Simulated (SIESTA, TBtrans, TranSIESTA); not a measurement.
# Green-function transport: 13 atomic layers of AlAs(001), As-terminated, between Fe(100) leads, part 2 of 4

Aim: the magnetoresistance of 13 atomic layers of AlAs(001), As-terminated, between Fe(100) leads. The current runs along the third cell vector; the first and last atoms are layers of the leads.

SIESTA 5.4.2, TranSIESTA 5.4.2 and TBtrans 5.4.2; LDA, numerical atomic orbitals (SZP), PseudoDojo norm-conserving files converted to PSML; Green functions with half-infinite leads (the session's first sound run).

So far. Step 2 (One principal layer of the lead): SIESTA lists orbital radii in bohr. The longest on the lead's atoms, 6.52 bohr, is 3.45 Å, so two such orbitals overlap up to 6.90 Å; the nearest atoms of layers two apart are 10.11 Å apart. The projectors of the pseudopotentials let the Hamiltonian reach a little farther than the overlap.

**3. The junction at zero bias, case parallel**

This step: LDA, numerical atomic orbitals (SZP), PseudoDojo norm-conserving files converted to PSML; open system by non-equilibrium Green functions (TranSIESTA 5.4.2).

Now the junction itself. A periodic cycle gives a start, then the density is found from Green functions with open boundaries, summed on a complex contour that starts below the deepest valence shell.

DEV.fdf reads:

```
SystemLabel DEV
NumberOfAtoms 47
NumberOfSpecies 3
%block ChemicalSpeciesLabel
  1 26 Fe
  2 33 As
  3 13 Al
%endblock ChemicalSpeciesLabel
LatticeConstant 1.0 Ang
%block LatticeVectors
  4.002224 0.000000 0.000000
  0.000000 4.002224 0.000000
  0.000000 0.000000 43.307556
%endblock LatticeVectors
AtomicCoordinatesFormat Ang
%block AtomicCoordinatesAndAtomicSpecies
  0.000000 0.000000 0.707500 1
  2.001112 2.001112 0.707500 1
  2.001112 0.000000 2.122500 1
  0.000000 2.001112 2.122500 1
  0.000000 0.000000 3.537500 1
  2.001112 2.001112 3.537500 1
  2.001112 0.000000 4.952500 1
  0.000000 2.001112 4.952500 1
  0.000000 0.000000 6.367500 1
  2.001112 2.001112 6.367500 1
  2.001112 0.000000 7.782500 1
  0.000000 2.001112 7.782500 1
  0.000000 0.000000 9.197500 1
  2.001112 2.001112 9.197500 1
  2.001112 0.000000 10.612500 1
  0.000000 2.001112 10.612500 1
  0.000000 0.000000 12.256778 2
  2.001112 0.000000 13.705028 3
  2.001112 2.001112 15.153278 2
  0.000000 2.001112 16.601528 3
  0.000000 0.000000 18.049778 2
  2.001112 0.000000 19.498028 3
  2.001112 2.001112 20.946278 2
  0.000000 2.001112 22.394528 3
  0.000000 0.000000 23.842778 2
  2.001112 0.000000 25.291028 3
  2.001112 2.001112 26.739278 2
  0.000000 2.001112 28.187528 3
  0.000000 0.000000 29.635778 2
  2.001112 0.000000 31.280056 1
  0.000000 2.001112 31.280056 1
  0.000000 0.000000 32.695056 1
  2.001112 2.001112 32.695056 1
  2.001112 0.000000 34.110056 1
  0.000000 2.001112 34.110056 1
  0.000000 0.000000 35.525056 1
  2.001112 2.001112 35.525056 1
  2.001112 0.000000 36.940056 1
  0.000000 2.001112 36.940056 1
  0.000000 0.000000 38.355056 1
  2.001112 2.001112 38.355056 1
  2.001112 0.000000 39.770056 1
  0.000000 2.001112 39.770056 1
  0.000000 0.000000 41.185056 1
  2.001112 2.001112 41.185056 1
  2.001112 0.000000 42.600056 1
  0.000000 2.001112 42.600056 1
%endblock AtomicCoordinatesAndAtomicSpecies
%block DM.InitSpin
  1 2.50
  2 2.50
  3 2.50
  4 2.50
  5 2.50
  6 2.50
  7 2.50
  8 2.50
  9 2.50
  10 2.50
  11 2.50
  12 2.50
  13 2.50
  14 2.50
  15 2.50
  16 2.50
  30 2.50
  31 2.50
  32 2.50
  33 2.50
  34 2.50
  35 2.50
  36 2.50
  37 2.50
  38 2.50
  39 2.50
  40 2.50
  41 2.50
  42 2.50
  43 2.50
  44 2.50
  45 2.50
  46 2.50
  47 2.50
%endblock DM.InitSpin
XC.Functional LDA
XC.Authors PW92
PAO.BasisSize SZP
PAO.EnergyShift 0.01 Ry
PAO.SplitNorm 0.15
Mesh.Cutoff 300 Ry
ElectronicTemperature 300 K
Spin polarized
MaxSCFIterations 200
SCF.MustConverge true
SCF.DM.Tolerance 0.002
SCF.H.Tolerance 0.03 eV
TS.SCF.DM.Tolerance 0.0001
TS.SCF.H.Tolerance 2.205e-04 Ry
SCF.Mixer.Method Pulay
SCF.Mixer.Weight 0.05
SCF.Mixer.History 10
WriteMullikenPop 1
%block kgrid.MonkhorstPack
  6 0 0 0.0
  0 6 0 0.0
  0 0 2 0.0
%endblock kgrid.MonkhorstPack
%block TS.Elecs
  Left
  Right
%endblock TS.Elecs
%block TS.Elec.Left
  HS ELEC.TSHS
  DM-init bulk
  chemical-potential Left
  semi-inf-direction -A3
  electrode-position 1
  bulk true
  Eta 0.0001 eV
  Out-of-core true
  tbt.Out-of-core false
%endblock TS.Elec.Left
%block TS.Elec.Right
  HS ELEC.TSHS
  DM-init bulk
  chemical-potential Right
  semi-inf-direction +A3
  electrode-position end -1
  bulk true
  Eta 0.0001 eV
  Out-of-core true
  tbt.Out-of-core false
%endblock TS.Elec.Right
%block TS.ChemPots
  Left
  Right
%endblock TS.ChemPots
%block TS.ChemPot.Left
  mu V/2
  contour.eq
    begin
      C-Left
      T-Left
    end
%endblock TS.ChemPot.Left
%block TS.Contour.C-Left
  part circle
  from -110.0 eV + V/2 to -10 kT + V/2
  points 40
  method g-legendre
%endblock TS.Contour.C-Left
%block TS.Contour.T-Left
  part tail
  from prev to inf
  points 10
  method g-fermi
%endblock TS.Contour.T-Left
%block TS.ChemPot.Right
  mu -V/2
  contour.eq
    begin
      C-Right
      T-Right
    end
%endblock TS.ChemPot.Right
%block TS.Contour.C-Right
  part circle
  from -110.0 eV - V/2 to -10 kT - V/2
  points 40
  method g-legendre
%endblock TS.Contour.C-Right
%block TS.Contour.T-Right
  part tail
  from prev to inf
  points 10
  method g-fermi
%endblock TS.Contour.T-Right
TS.Elecs.Neglect.Principal true
TS.Contours.Eq.Pole 2.5 eV
%block TS.Contours.nEq
  neq
%endblock TS.Contours.nEq
%block TS.Contour.nEq.neq
  part line
  from -|V|/2 - 5 kT to |V|/2 + 5 kT
  delta 0.02 eV
  method mid-rule
%endblock TS.Contour.nEq.neq
Diag.ParallelOverK true
SaveElectrostaticPotential true
DM.UseSaveDM true
SolutionMethod transiesta
TS.Voltage 0 eV
TS.SCF.dQ.Converge false
TS.Contours.nEq.Eta 0.005 eV
```

On the command line:

```
> OMP_NUM_THREADS=1 mpirun -n 4 siesta DEV.fdf > parallel.scf0.out
```

Output:

```text
[set-up: chosen lines alone; mixer, timer, moment and ruler lines and repeats of a warning are left out throughout]
                           *  WELCOME TO SIESTA  *
reinit: Reading from file DEV.fdf
reinit: System Label: DEV
Semicore shell(s) with  8 electrons included in the valence for Fe
Semicore shell(s) with 10 electrons included in the valence for As
# WARNING: This information might be incomplete!
siesta: System type = bulk
initatomlists: Number of atoms, orbitals, and projectors:     47   594   846
redata: Spin configuration                          = collinear
redata: Mesh Cutoff                                 =   300.0000 Ry
redata: Max. number of SCF Iter                     =      200
Total number of electrons:   667.000000
siesta: k-grid: Number of k-points = 46
Electrode: Left has very few k-points in the semi-infinite direction, at least 20 is recommended.
ts: Voltage                                         =    0.0000 Volts
ts: Electronic temperature                          =  300.000000 K
ts: Solution method                                 =    BTD
ts:           >> Electrodes <<
ts: >> Left
ts:   Semi-infinite direction for electrode         = negative wrt. E3
ts:   Chemical shift                                =    0.000000 eV
ts:   Electronic temperature                        =  300.000000 K
ts:   Bulk H, S in electrode region                 =    T
ts: >> Right
ts:   Semi-infinite direction for electrode         = positive wrt. E3
ts:   Chemical shift                                =    0.000000 eV
ts:   Electronic temperature                        =  300.000000 K
ts:   Bulk H, S in electrode region                 =    T
ts:            >> Residual contour <<
ts:    Number of poles                              =   16
ts:          >> Equilibrium contour <<
 Left principal cell is perfect!
 Right principal cell is perfect!
Attempting to read DM, EDM from TSDE file... Failed...
Attempting to read DM from file... Failed...
transiesta: Initialization run using siesta
InitMesh: MESH = 48 x 48 x 480 = 1105920
InitMesh: Mesh cutoff (required, used) =   300.000   339.514 Ry
[...]
iscf     Eharris(eV)        E_KS(eV)     FreeEng(eV)     dDmax    Ef(eV) dHmax(eV)
   scf:    1  -135841.040822  -136235.879048  -136235.961958  0.911990 -2.473075118.792262
   scf:    2  -111756.347760  -128594.530881  -128594.632306  0.289151 -1.434188**********
   scf:    3  -130851.446242  -135711.316703  -135711.403632  0.307090 -3.184339263.531412
   scf:    4  -136443.255280  -136303.133211  -136303.201050  0.119682 -2.716766 60.941059
   scf:    5  -136354.293182  -136354.436005  -136354.516787  0.091445 -2.725806 26.169626
   scf:    6  -136305.235802  -136341.557619  -136341.639099  0.047776 -2.745022 50.820592
   scf:    7  -136351.244765  -136357.379599  -136357.468363  0.063315 -3.031966 39.629450
   scf:    8  -136355.088661  -136356.616364  -136356.705011  0.019681 -3.120753 45.473389
   scf:    9  -136359.193158  -136359.121692  -136359.210014  0.036502 -3.250764 44.860928
   scf:   10  -136287.910492  -136340.022647  -136340.109940  0.070296 -4.462552 87.230795
   scf:   11  -136393.682451  -136373.533669  -136373.623385  0.051893 -4.509421 37.882065
   scf:   12  -136382.218988  -136378.766374  -136378.854679  0.029208 -4.592808 23.394530
[... 37 further cycles ...]
ts-scf:   14  -169301.536057  -169301.543355  -169301.543355  0.000086 -4.593791  0.018623
ts-q:         D        E1        C1        E2        C2         dQ    Qup-Qdn
ts-q:   282.039   191.067     0.958   191.067     0.938  0.128E-02  0.735E+02
ts-scf:   15  -169301.529659  -169301.536529  -169301.536529  0.000147 -4.593791  0.020687
ts-q:   282.040   191.067     0.958   191.067     0.937  0.164E-02  0.735E+02
ts-scf:   16  -169301.535632  -169301.536014  -169301.536014  0.000123 -4.593791  0.011737
ts-q:   282.040   191.067     0.958   191.067     0.937  0.146E-02  0.735E+02
ts-scf:   17  -169301.526788  -169301.531435  -169301.531435  0.000072 -4.593791  0.008901
ts-q:   282.040   191.067     0.957   191.067     0.937  0.165E-02  0.735E+02
ts-scf:   18  -169301.536711  -169301.534037  -169301.534037  0.000083 -4.593791  0.004853
ts-q:   282.040   191.067     0.957   191.067     0.937  0.170E-02  0.735E+02
ts-scf:   19  -169301.536951  -169301.535484  -169301.535484  0.000088 -4.593791  0.003581
ts-q:   282.041   191.067     0.957   191.067     0.937  0.168E-02  0.735E+02
ts-scf:   20  -169301.541793  -169301.538642  -169301.538642  0.000184 -4.593791  0.003566
ts-q:   282.041   191.067     0.957   191.067     0.937  0.164E-02  0.735E+02
ts-scf:   21  -169301.538504  -169301.538579  -169301.538579  0.000111 -4.593791  0.005472
ts-q:   282.041   191.067     0.957   191.067     0.937  0.168E-02  0.735E+02
ts-scf:   22  -169301.539873  -169301.539219  -169301.539219  0.000019 -4.593791  0.005302
ts-q:   282.041   191.067     0.957   191.067     0.937  0.173E-02  0.735E+02
ts-scf:   23  -169301.540576  -169301.539889  -169301.539889  0.000023 -4.593791  0.004865
ts-q:   282.041   191.067     0.957   191.067     0.937  0.157E-02  0.735E+02
[... cut ...]
[...]
transiesta: Charge distribution, target =    667.00000
Total charge                  [Q]  :    370.26109    296.74071    667.00180
Device                        [D]  :    152.49026    129.55115
Left                          [E1] :   108.18047     82.88613
Left                 / device [C1] :     0.49255      0.46407
Right                         [E2] :   108.18047     82.88613
Right                / device [C2] :     0.45821      0.47895
Other                         [O]  :      0.45914      0.47427
Excess charge                [dQ]  :  1.79868E-03
[...]
siesta: Final energy (eV):
siesta:  Band Struct. =  -23015.361249
siesta:       Kinetic =   68247.583216
siesta:       Hartree =  659475.966282
siesta:         Edftu =       0.000000
siesta:       Eso     =       0.000000
siesta:    Ext. field =       0.000000
siesta:         Exch. =  -19324.526377
siesta:         Corr. =   -1607.969388
siesta:     Bulk bias =       0.000000
siesta:   Exch.-corr. =  -20932.495765
siesta:  Ion-electron =-1390532.011110
siesta:       Ion-ion =  547358.652775
siesta:       Ekinion =       0.000000
siesta: D3 dispersion =       0.000000
siesta:         Total = -136382.304601
ts:         E-dN  =       0.000000
ts:     Band Stru =   -9108.893421
ts:       Kinetic =   30449.115239
ts:      Ion-elec =-1385652.779240
ts:         Total = -169301.540709
siesta:         Fermi =      -4.593791
[...]
WARNING: BASIS_ENTHALPY and BASIS_HARRIS_ENTHALPY files are deprecated. They will be removed in future releases.
[...]
Job completed
Job completed
```

Run time: 27 min. Hardware: 4 MPI ranks of Arm Neoverse V1, shared host; peak memory 1.7 GiB.

Numbers from this step:

| Property | Result |
| --- | --- |
| orbitals | 594 |
| excess charge of the open region | 0.0018 e |

Mulliken moment by element, in μB:

```tsv
element	atoms	mean	spread (r.m.s.)	least	largest
Fe	34	2.17	0.14	2.09	2.61
As	7	-0.02	0.04	-0.09	0.00
Al	6	0.01	0.01	0.00	0.03
```

The atoms farthest from the mean of their element:

```tsv
atom	x, y, z (Å)	Mulliken moment (μB)
Fe15	2.00, 0.00, 10.61	2.61
Fe31	0.00, 2.00, 31.28	2.61
Fe30	2.00, 0.00, 31.28	2.50
Fe16	0.00, 2.00, 10.61	2.50
Fe35	0.00, 2.00, 34.11	2.09
As29	0.00, 0.00, 29.64	-0.09
As17	0.00, 0.00, 12.26	-0.09
Fe36	0.00, 0.00, 35.53	2.10
```

The open region is not held to a fixed charge; it ends 0.0018 electron over neutrality, which is small. The largest force on an atom between the electrode layers and over 3 Å from them is 1.4 eV/Å, so this geometry lies well off its minimum at this level.

(Continued in part 3 of 4.)

[Logs are printed without paths, hosts, clocks, repeated set-up lines and the standing remarks that a program may print on its own settings, such as how far it seeks lower states.]

[Hosts, paths, dates, database ids (printed as entryN), source tags and the programs' standing remarks are cut or masked in the printed files.]

[The hand estimate by Mott's formula is printed only where it lies within 25 % of the full integral.]
